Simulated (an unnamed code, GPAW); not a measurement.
**B/Na(110): work function by functional and basis**

How far do functional and basis move the work function of B/Na(110)?

Method: unnamed-code plane waves; slab in vacuum with a dipole correction, relaxation; PAW set soft_1, in the first sound run; inputs show where later runs differ, in GPAW 26.7.0 and the unnamed code.

## Step 1: Starting point

The cell holds 18 atoms: 16 Na and 2 B. Cell: a = 7.327 Å, b = 7.327 Å, c = 26.427 Å, α = 90.0°, β = 90.0°, γ = 70.5°. Vacuum lies along c.

## Step 2: Relaxing the atoms

The atoms are relaxed first, since the surface dipole, and with it the work function, follows the positions of the outer layers. The lowest 8 atoms are held at bulk positions and keep their forces.

input.yaml reads:

```yaml
crystal:
  lattice:
    - [5.9821233688, -4.23, 0.0]
    - [5.9821233688, 4.23, 0.0]
    - [0.0, 0.0, 26.4268567906]
  atoms:
    - { symbol: Na, position: [0.0, 0.0, 0.3027223428] }
    - { symbol: Na, position: [0.25, 0.25, 0.4159049928] }
    - { symbol: Na, position: [0.0, 0.0, 0.5290876429] }
    - { symbol: Na, position: [0.25, 0.25, 0.642270293] }
    - { symbol: Na, position: [0.0, 0.5, 0.3027223428] }
    - { symbol: Na, position: [0.25, 0.75, 0.4159049928] }
    - { symbol: Na, position: [0.0, 0.5, 0.5290876429] }
    - { symbol: Na, position: [0.25, 0.75, 0.642270293] }
    - { symbol: Na, position: [0.5, 0.0, 0.3027223428] }
    - { symbol: Na, position: [0.75, 0.25, 0.4159049928] }
    - { symbol: Na, position: [0.5, 0.0, 0.5290876429] }
    - { symbol: Na, position: [0.75, 0.25, 0.642270293] }
    - { symbol: Na, position: [0.5, 0.5, 0.3027223428] }
    - { symbol: Na, position: [0.75, 0.75, 0.4159049928] }
    - { symbol: Na, position: [0.5, 0.5, 0.5290876429] }
    - { symbol: Na, position: [0.75, 0.75, 0.642270293] }
    - { symbol: B, position: [0.42, 0.42, 0.6972776572] }
    - { symbol: B, position: [0.92, 0.92, 0.6972776572] }
kpoints:
  mp_grid: { grid: [5, 5, 1] }
hamiltonian:
  xc: pbe
  pseudopotentials: { kind: paw, paw: { folder: soft_1 } }
scf:
  occupations: { method: fermi_dirac, width: 0.1 }
efield:
  axis: 3
  dipole_correction: true
  ramp_width: 0.05
relax:
  f_tol: 0.02
  max_steps: 60
  constraints: [{ sites: [0, 1, 4, 5, 8, 9, 12, 13] }]
output:
  write_potential: true
  write_density: true
  volumetric_format: npy
```

Command:

```console
> dft run input.yaml --threads 4 --pin off --max-ram 8192MiB --backend cpu --events-out ev --progress --plain --runs-dir out
```

Numbers of over 12 decimals in the logs are rounded to 6 here.

The log of the run:

```text
Engine: dft, aarch64-unknown-linux-gnu
Pseudopotentials: kind: paw
Pseudopotential: Na, paw, valence charge 9, recommended cutoff 420 eV (normal), soft_1/Na.paw
Pseudopotential: B, paw, valence charge 3, recommended cutoff 420 eV (normal), soft_1/B.paw
Functional definition: PBE
  parameter kappa = 0.804
  parameter beta = 0.066725
  exchange = pbe_x(kappa = kappa, mu = beta*pi^2/3)
  correlation = pbe_c(beta = beta)
Crystal: 18 atoms, lattice volume = 1337.431 Å³
Basis set: ecut = 420 eV, 26149 PW (Γ), exchange–correlation on 100×100×360 points (8 copies of the dense FFT grid, shifted against one another)
Bands: 93, of which v1, the nominal top of the filled ones, is band 75 counted from 1 (74 counted from 0)
Symmetry: 4 space group operations
Space group: Pm (ITA 6), of the structure as read, at distance tolerance 1.1e-4 Å
k-points: 9 of 25 (time reversal used)
Non-local potential: Na, projectors of the file, l = 0: 3, l = 1: 2, l = 2: 1
Non-local potential: B, projectors of the file, l = 0: 2, l = 1: 2, l = 2: 1
PAW form: soft (Blöchl's): semilocal exchange-correlation on the pseudo side does not see the compensation charge
PAW one-centre angular grid: Na, 110 points (default); XC on 64 Gauss nodes
PAW one-centre angular grid: B, 110 points (default); XC on 64 Gauss nodes
Initial density: superposition of atomic densities (neutral atoms: chi_scale 0, normalization atom)
Initial wavefunctions: pseudopotential atomic-orbital guess
Functional: x = pbe(κ = 0.804, μ = 0.219515), c = pbe(β = 0.066725)
SCF iter   1: F=—  HF=-24088.022175 eV  |F-HF|=—  |Δ(HF+E_count)|=         —  Δρ=2.64e-2  dr2=1.44e2  ethr=3.10e-3  p=0.000 e·Å  D=1.05e-7 V/Å  ΔV_dip=-0.00 eV  dr2_dipole=8.53e1  V_vac-E_F(+/−)=4.86/4.86 eV  ⟨swp⟩=11.3  Hψ=4418  notcnv=0  defer=4
efield: sawtooth ramp at fractional position 0.9750 (placed from the atoms, in the widest stretch of the axis that holds none; the zero of the levels goes with the place), width 0.0500; the density the first Hamiltonian is built on has a dipole p = 0.000 e·Å; the dipole correction subtracts the counter field D = 1.05e-7 V/Å, which shifts the + side's vacuum level by -0.00 eV against the − side's; the planar-averaged density in the ramp window peaks in size at 7.1e-6 e/Å³
preconditioner: auto → LDOS  [metal: Δε(μ)=0.018 eV  Ē_g=3.744 eV  σ=0.100 eV  W_gap=0.05  n_scr=158 (ndim 8)  ℏωp=4.8 eV  f_vac=0.471  D(μ)=9.41/eV (n_scr^D=34)  β→1.0]
SCF iter   2: F=—  HF=-24085.094990 eV  |F-HF|=—  |Δ(HF+E_count)|=    2.93e0  Δρ=1.02e-2  dr2=2.84e1  ethr=3.10e-3  p=-1.041 e·Å  D=-1.41e-1 V/Å  ΔV_dip=3.72 eV  dr2_dipole=2.49e1  V_vac-E_F(+/−)=5.32/1.60 eV  ⟨swp⟩=5.8  Hψ=1536  notcnv=0  defer=10
SCF iter   3: F=—  HF=-24084.055835 eV  |F-HF|=—  |Δ(HF+E_count)|=    1.04e0  Δρ=1.91e-3  dr2=2.27e-1  ethr=3.10e-3  p=-0.548 e·Å  D=-7.42e-2 V/Å  ΔV_dip=1.96 eV  dr2_dipole=5.40e-2  V_vac-E_F(+/−)=4.81/2.85 eV  ⟨swp⟩=4.7  Hψ=1174  notcnv=0
SCF iter   4: F=—  HF=-24084.057799 eV  |F-HF|=—  |Δ(HF+E_count)|=   1.96e-3  Δρ=5.10e-4  dr2=1.62e-2  ethr=1.52e-4  p=-0.512 e·Å  D=-6.93e-2 V/Å  ΔV_dip=1.83 eV  dr2_dipole=1.66e-3  V_vac-E_F(+/−)=4.67/2.84 eV  ⟨swp⟩=2.3  Hψ=1103  notcnv=0
SCF iter   5: F=—  HF=-24084.058631 eV  |F-HF|=—  |Δ(HF+E_count)|=   8.33e-4  Δρ=2.60e-4  dr2=2.63e-3  ethr=1.08e-5  p=-0.486 e·Å  D=-6.57e-2 V/Å  ΔV_dip=1.74 eV  dr2_dipole=8.83e-5  V_vac-E_F(+/−)=4.55/2.82 eV  ⟨swp⟩=2.1  Hψ=967  notcnv=0
SCF iter   6: F=—  HF=-24084.058688 eV  |F-HF|=—  |Δ(HF+E_count)|=   5.72e-5  Δρ=1.35e-4  dr2=8.29e-4  ethr=1.75e-6  p=-0.474 e·Å  D=-6.41e-2 V/Å  ΔV_dip=1.70 eV  dr2_dipole=3.62e-5  V_vac-E_F(+/−)=4.50/2.80 eV  ⟨swp⟩=2.0  Hψ=974  notcnv=0
SCF iter   7: F=—  HF=-24084.058637 eV  |F-HF|=—  |Δ(HF+E_count)|=   5.18e-5  Δρ=3.87e-5  dr2=7.07e-5  ethr=5.53e-7  p=-0.470 e·Å  D=-6.35e-2 V/Å  ΔV_dip=1.68 eV  dr2_dipole=9.26e-6  V_vac-E_F(+/−)=4.48/2.80 eV  ⟨swp⟩=2.0  Hψ=946  notcnv=0
SCF iter   8: F=-24084.058639 eV  HF=-24084.058640 eV  |F-HF|=1.20e-6  |Δ(HF+E_count)|=   3.70e-6  Δρ=1.35e-5  dr2=3.33e-6  ethr=6.67e-9  p=-0.467 e·Å  D=-6.32e-2 V/Å  ΔV_dip=1.67 eV  dr2_dipole=1.81e-7  V_vac-E_F(+/−)=4.47/2.80 eV  ⟨swp⟩=11.9  Hψ=7223  notcnv=0
SCF 1 converged in 8 iterations: F = -24084.058639 eV  dr2 = 3.33e-6
  greatest PAW one-centre occupation: 0.999 electrons in one spin orbital (limit 2), on the Na atom at site 15 (counted from 0), in its partial waves of l = 0
relax step   1: F+E_penalty+E_count = -24084.05863909 eV  Δ(F+E_penalty+E_count) = +0.000e0 eV  max|allowed force component| = 4.121e-1 eV/Å  Δτ_max = 0.0000 Å  (8 SCF iters, dr2 threshold 1.00e-5 eV, accepted)
Initial density: handed on by an earlier stage of this run
Initial wavefunctions: those handed on with the density
iter 1 solved again at ethr=1.76e-4 eV; its pass at ethr=3.10e-3 eV (dr2=2.63e-1 eV) is discarded
SCF iter   1: F=—  HF=-24084.296848 eV  |F-HF|=—  |Δ(HF+E_count)|=         —  Δρ=1.83e-3  dr2=3.56e-1  ethr=1.76e-4  p=-0.467 e·Å  D=-6.32e-2 V/Å  ΔV_dip=1.67 eV  dr2_dipole=1.48e-1  V_vac-E_F(+/−)=4.50/2.83 eV  ⟨swp⟩=1.0  Hψ=2669  notcnv=0
efield: sawtooth ramp at fractional position 0.9750 (handed on by an earlier solve), width 0.0500; the density the first Hamiltonian is built on has a dipole p = -0.467 e·Å; the dipole correction subtracts the counter field D = -6.32e-2 V/Å, which shifts the + side's vacuum level by +1.67 eV against the − side's; the planar-averaged density in the ramp window peaks in size at 7.0e-6 e/Å³
eigensolver tolerance schedule calibrated: the retry pair's looser diagonalisation under-reported the residual by θ = 0.26 (0.21/decade); ethr = c·dr2/N_el runs at the constant in force after the calibration composes with the one it found (an armed cap, an earlier calibration), c = 2.3e-2
preconditioner: auto → LDOS  [metal: Δε(μ)=0.016 eV  Ē_g=3.331 eV  σ=0.100 eV  W_gap=0.04  n_scr=158 (ndim 8)  ℏωp=4.8 eV  f_vac=0.486  D(μ)=14.30/eV (n_scr^D=60)  β→1.0]
SCF iter   2: F=—  HF=-24084.279512 eV  |F-HF|=—  |Δ(HF+E_count)|=   1.73e-2  Δρ=7.81e-4  dr2=1.10e-2  ethr=5.46e-5  p=-0.461 e·Å  D=-6.24e-2 V/Å  ΔV_dip=1.65 eV  dr2_dipole=9.62e-4  V_vac-E_F(+/−)=4.45/2.80 eV  ⟨swp⟩=2.0  Hψ=962  notcnv=0
SCF iter   3: F=—  HF=-24084.280891 eV  |F-HF|=—  |Δ(HF+E_count)|=   1.38e-3  Δρ=3.15e-4  dr2=4.16e-3  ethr=1.69e-6  p=-0.456 e·Å  D=-6.17e-2 V/Å  ΔV_dip=1.63 eV  dr2_dipole=1.31e-4  V_vac-E_F(+/−)=4.43/2.80 eV  ⟨swp⟩=2.0  Hψ=1054  notcnv=0
[...]
relax step  26: F+E_penalty+E_count = -24087.07107035 eV  Δ(F+E_penalty+E_count) = -2.456e-3 eV  max|allowed force component| = 1.793e-2 eV/Å  Δτ_max = 0.0963 Å  (8 SCF iters, accepted)
SCF iter   1: F=—  HF=-24087.087402 eV  |F-HF|=—  |Δ(HF+E_count)|=         —  Δρ=1.06e-3  dr2=6.62e-2  ethr=6.53e-4  p=0.058 e·Å  D=7.81e-3 V/Å  ΔV_dip=-0.21 eV  dr2_dipole=4.32e-3  V_vac-E_F(+/−)=2.68/2.89 eV  ⟨swp⟩=5.2  Hψ=1901  notcnv=0
efield: sawtooth ramp at fractional position 0.9750 (handed on by an earlier solve), width 0.0500; the density the first Hamiltonian is built on has a dipole p = 0.058 e·Å; the dipole correction subtracts the counter field D = 7.81e-3 V/Å, which shifts the + side's vacuum level by -0.21 eV against the − side's; the planar-averaged density in the ramp window peaks in size at 4.7e-6 e/Å³
preconditioner: auto → LDOS  [metal: Δε(μ)=0.049 eV  Ē_g=3.419 eV  σ=0.100 eV  W_gap=0.12  n_scr=158 (ndim 8)  ℏωp=4.8 eV  f_vac=0.507  D(μ)=11.18/eV (n_scr^D=48)  β→1.0]
SCF iter   2: F=—  HF=-24087.073058 eV  |F-HF|=—  |Δ(HF+E_count)|=   1.43e-2  Δρ=5.39e-4  dr2=9.56e-3  ethr=4.41e-5  p=0.064 e·Å  D=8.69e-3 V/Å  ΔV_dip=-0.23 eV  dr2_dipole=2.69e-3  V_vac-E_F(+/−)=2.67/2.90 eV  ⟨swp⟩=2.0  Hψ=1249  notcnv=0
SCF iter   3: F=—  HF=-24087.074280 eV  |F-HF|=—  |Δ(HF+E_count)|=   1.22e-3  Δρ=1.98e-4  dr2=1.45e-3  ethr=6.38e-6  p=0.057 e·Å  D=7.70e-3 V/Å  ΔV_dip=-0.20 eV  dr2_dipole=4.19e-6  V_vac-E_F(+/−)=2.69/2.89 eV  ⟨swp⟩=2.0  Hψ=1201  notcnv=0
SCF iter   4: F=—  HF=-24087.074356 eV  |F-HF|=—  |Δ(HF+E_count)|=   7.59e-5  Δρ=1.08e-4  dr2=1.06e-4  ethr=9.64e-7  p=0.057 e·Å  D=7.77e-3 V/Å  ΔV_dip=-0.21 eV  dr2_dipole=4.13e-6  V_vac-E_F(+/−)=2.69/2.89 eV  ⟨swp⟩=2.0  Hψ=1460  notcnv=0
SCF iter   5: F=—  HF=-24087.074329 eV  |F-HF|=—  |Δ(HF+E_count)|=   2.64e-5  Δρ=2.58e-5  dr2=1.07e-5  ethr=7.07e-8  p=0.057 e·Å  D=7.76e-3 V/Å  ΔV_dip=-0.21 eV  dr2_dipole=2.17e-6  V_vac-E_F(+/−)=2.69/2.89 eV  ⟨swp⟩=2.0  Hψ=1462  notcnv=0
SCF iter   6: F=—  HF=-24087.074446 eV  |F-HF|=—  |Δ(HF+E_count)|=   1.17e-4  Δρ=1.00e-5  dr2=1.38e-6  ethr=7.13e-9  p=0.057 e·Å  D=7.78e-3 V/Å  ΔV_dip=-0.21 eV  dr2_dipole=9.04e-9  V_vac-E_F(+/−)=2.69/2.89 eV  ⟨swp⟩=2.0  Hψ=1458  notcnv=0
SCF iter   7: F=—  HF=-24087.074447 eV  |F-HF|=—  |Δ(HF+E_count)|=   4.73e-7  Δρ=1.45e-6  dr2=1.22e-7  ethr=9.22e-10  p=0.058 e·Å  D=7.79e-3 V/Å  ΔV_dip=-0.21 eV  dr2_dipole=5.19e-8  V_vac-E_F(+/−)=2.69/2.89 eV  ⟨swp⟩=2.0  Hψ=1456  notcnv=0
SCF iter   8: F=-24087.074447 eV  HF=-24087.074447 eV  |F-HF|=3.24e-9  |Δ(HF+E_count)|=   3.60e-8  Δρ=4.84e-7  dr2=7.09e-9  ethr=6.67e-11  p=0.058 e·Å  D=7.78e-3 V/Å  ΔV_dip=-0.21 eV  dr2_dipole=1.14e-9  V_vac-E_F(+/−)=2.69/2.89 eV  ⟨swp⟩=8.3  Hψ=4575  notcnv=0
SCF 27 converged in 8 iterations: F = -24087.074447 eV  dr2 = 7.09e-9
relax step  27: F+E_penalty+E_count = -24087.07444685 eV  Δ(F+E_penalty+E_count) = -3.377e-3 eV  max|allowed force component| = 8.215e-3 eV/Å  Δτ_max = 0.1458 Å  (8 SCF iters, accepted)
NSCF: frozen V_eff on 9 k-points
the band table was solved once a step of the walk had ended and its energy, with any forces and stress, was formed, with the checks that follow a solve (3900 applications of the Hamiltonian). They found nothing against the state; the energy, forces and stress were not computed again (output.eigenvalues in the input reference)
WARN: The output density's exchange-correlation potential varies sharply where the density is thin. Do not read a vacuum level from v_tot or v_xc, or from such a field of the output density. On a cell that repeats whose density bears no net charge and no dipole along the vacuum's axis use v_es (v_loc + v_h of the components); under efield.dipole_correction with no amplitude use v_es + v_field, which holds any externa [...]
SCF converged after 8 iterations
Free energy (F): -24087.074447 eV
Harris-Foulkes:  -24087.074447 eV  (|F-HF|=3.24e-9)
Internal energy: -24086.714093 eV  (E = F + TS)
E sigma→0 (E₀):  -24086.894270 eV
Entropy (-TS):   -0.360354 eV (-20.020 meV/atom)
Fermi energy:    -0.700778 eV
Dipole field:    D = 0.007766 V/Å  (p = 0.057403 e·Å, saw-weighted, corrected)
Work function:   Φ+ = 2.6867 eV   Φ− = 2.8919 eV
Levels:          The Fermi level and band energies are counted from a zero that moves with the ramp; work functions are not
--- Per-component energies (eV) ---
  E_band       = -4211.527151
  E_kinetic    = 1882.599947
  E_local      = -80401.167163  (includes V_loc(G=0)·N_el)
  E_nonlocal   = 4473.716280
  E_hartree    = 36117.289548
  E_xc         = -638.171523
  E_vxc        = -812.627705  (∫ρ·V_xc dr)
  E_paw        = -4851.089476  (= ΣΔE_a)
  E_vpaw       = -1589.271917  (= ΣTr[D̂ρ^β])
  E_aug_tail   = 0.000251  (compensation charges beyond the density's cutoff)
  E_efield     = 0.000223  (sawtooth field / dipole correction)
  E_vefield    = 0.643494  (∫n·V_field dr)
  E_ewald      = 19330.107820
  E_smearing   = -0.360354  (= −TS)
  E_closure    = -0.000000  (closes the sum)
  Σ components = -24087.074447   (vs F -24087.074447, Δ=0.00e0)
--- Forces (eV/Å), atoms counted from 1 ---
  atom   1  Na     0.00392611     0.00000000     0.02088409
  atom   2  Na    -0.00250046     0.00000000     0.05335562
  atom   3  Na    -0.00505692     0.00000000    -0.00421209
  atom   4  Na    -0.00495045     0.00000000     0.00179423
  atom   5  Na    -0.00391567     0.00000000     0.01851297
  atom   6  Na     0.01099396     0.00000000    -0.08068916
  atom   7  Na     0.00313415    -0.00000000    -0.00821511
  atom   8  Na    -0.00016833    -0.00000000    -0.00708182
  atom   9  Na    -0.00391567     0.00000000     0.01851297
  atom  10  Na     0.01099396     0.00000000    -0.08068916
  atom  11  Na     0.00313415    -0.00000000    -0.00821511
  atom  12  Na    -0.00016833    -0.00000000    -0.00708182
  atom  13  Na     0.00392611     0.00000000     0.02088409
  atom  14  Na    -0.00250046     0.00000000     0.05335562
  atom  15  Na    -0.00505692     0.00000000    -0.00421209
  atom  16  Na    -0.00495045     0.00000000     0.00179423
  atom  17  B     -0.00144872     0.00000000     0.00566668
  atom  18  B     -0.00144872     0.00000000     0.00566668
  max |Σ_I F_I| component: 3.08e-5 eV/Å
--- Band table (eV; the first three rows and the last of 9) ---
  k-point 0: bands = [... 71 lower, -0.9971, -0.9482, -0.7613, -0.4765, -0.3900, -0.3828, -0.2520, 0.0757, ... 14 higher]
  k-point 1: bands = [... 71 lower, -1.3326, -1.1978, -0.8661, -0.6157, -0.6015, -0.1181, -0.1007, 0.1003, ... 14 higher]
  k-point 2: bands = [... 71 lower, -1.3833, -1.1419, -1.0294, -0.7204, -0.6371, -0.5556, -0.4725, 0.1001, ... 14 higher]
  k-point 8: bands = [... 71 lower, -1.5802, -1.2381, -1.1309, -0.7009, -0.5554, -0.4579, -0.4114, 0.1022, ... 14 higher]
--- Relaxed structure (27 steps of the walk, 26 accepted, 0 SCFs on fresh bases) ---
  F+E_penalty+E_count = -24087.07444685 eV   max|allowed force component| = 8.215e-3 eV/Å
  atoms:
    - { symbol: Na, position: [0.0, 0.0, 0.3027223428] }
    - { symbol: Na, position: [0.25, 0.25, 0.4159049928] }
    - { symbol: Na, position: [0.0068764, 0.0068764, 0.526542] }
    - { symbol: Na, position: [0.138569, 0.138569, 0.635391] }
    - { symbol: Na, position: [0.0, 0.5, 0.3027223428] }
    - { symbol: Na, position: [0.25, 0.75, 0.4159049928] }
    - { symbol: Na, position: [0.023451, 0.523451, 0.539607] }
    - { symbol: Na, position: [0.140627, 0.640627, 0.654986] }
    - { symbol: Na, position: [0.5, 0.0, 0.3027223428] }
    - { symbol: Na, position: [0.75, 0.25, 0.4159049928] }
    - { symbol: Na, position: [0.523451, 0.023451, 0.539607] }
    - { symbol: Na, position: [0.640627, 0.140627, 0.654986] }
    - { symbol: Na, position: [0.5, 0.5, 0.3027223428] }
    - { symbol: Na, position: [0.75, 0.75, 0.4159049928] }
    - { symbol: Na, position: [0.506876, 0.506876, 0.526542] }
    - { symbol: Na, position: [0.638569, 0.638569, 0.635391] }
    - { symbol: B, position: [0.348937, 0.348937, 0.596477] }
    - { symbol: B, position: [0.848937, 0.848937, 0.596477] }
```

Elapsed: 11 min, on 4 threads of Arm Neoverse V1, shared host; peak memory 2.7 GiB.

The steps of the relaxation (22 of 27):

```tsv
step	energy less that of the first step (eV)	largest force component (eV/Å)
1	0.0000	0.4121
2	-0.2218	0.2938
3	-0.3900	0.2263
5	-0.7565	0.1456
6	-0.8621	0.0959
7	-0.9300	0.1330
8	-1.0168	0.1876
10	-1.3755	0.4853
11	-1.6431	0.5693
12	-1.9390	0.5339
13	-2.2367	0.4235
15	-2.6977	0.1499
16	-2.8116	0.1112
17	-2.8850	0.0507
18	-2.9395	0.0789
20	-2.9925	0.0371
21	-3.0001	0.0216
22	-3.0029	0.0198
23	-3.0062	0.0260
25	-3.0100	0.0178
26	-3.0124	0.0179
27	-3.0158	0.0082
```

Relaxation step 24 was tried and not accepted.

Forces are held to the 4 operations that the run works with; a distortion that breaks them can't arise in this run.

The atoms that moved most (Å):

```tsv
atom	dx	dy	dz	length
B18	-0.850	0.000	-2.664	2.796
B17	-0.850	0.000	-2.664	2.796
Na8	-1.309	0.000	0.336	1.351
Na12	-1.309	0.000	0.336	1.351
Na16	-1.333	0.000	-0.182	1.346
Na4	-1.333	0.000	-0.182	1.346
Na11	0.281	0.000	0.278	0.395
Na7	0.281	0.000	0.278	0.395
```

Numbers from this step:

```
free energy             : -24087.0744 eV
smearing term TS        : 0.3604 eV
symmetry operations     : 4
upper work function     : 2.687 eV
lower work function     : 2.892 eV
dipole along the normal : 0.05740 e·Å
dipole field            : 0.007766 V/Å
vacuum level above      : 1.986 eV
vacuum level below      : 2.191 eV
```

The electrostatic potential energy of an electron (with the applied field's), less the Fermi level, planar mean oscillates, so the rows of the table below give means over windows of 1 Å about each position, cut where the curve ends. Its maxima inside the range that stand out by 2 % of the span (Å: eV): 9.5: 1.83, 12.5: 1.85, 15.1: 1.09. Its minima: 7.9: -7.15, 11.0: -7.18, 14.1: -5.82, 17.0: -4.82.

The electrostatic potential energy of an electron (with the applied field's), less the Fermi level, planar mean by z; means over each step:

```tsv
z (Å)	electrostatic potential energy of an electron (with the applied field's), less the Fermi level, planar mean (eV)
0	2.83
1	2.89
2	2.89
3	2.89
4	2.88
5	2.81
6	2.43
7	0.567
8	-5.25
9	0.799
10	0.713
11	-5.12
12	0.766
13	1.03
14	-4.22
15	0.110
16	-0.712
17	-3.83
18	0.221
19	2.25
20	2.61
21	2.67
22	2.68
23	2.69
24	2.69
25	2.69
26	2.71
```

The valence density, planar mean oscillates, so the rows of the table below give means over windows of 3.08 Å about each position, cut where the curve ends. Its maxima inside the range that stand out by 2 % of the span (Å: e/Å³): 7.9: 0.918, 11.0: 0.946, 14.1: 0.785, 17.0: 0.625. Its minima: 9.5: 0.0294, 12.6: 0.0258, 15.0: 0.0855.

The valence density, planar mean by z; means over each step:

```tsv
z (Å)	valence density, planar mean (e/Å³)
1.54	6.5e-6
4.62	0.00162
7.70	0.227
10.78	0.231
13.86	0.242
16.94	0.258
20.02	0.00252
23.10	1.4e-5
```

The relaxation lowered the energy of the cell by 3.02 eV.

(Continued in part 2 of 3.)

[Logs are printed without paths, hosts, clocks, repeated set-up lines and the standing remarks that a program may print on its own settings, such as how far it seeks lower states.]

[Hosts, paths, dates, database ids (printed as entryN), source tags and the programs' standing remarks are cut or masked in the printed files.]
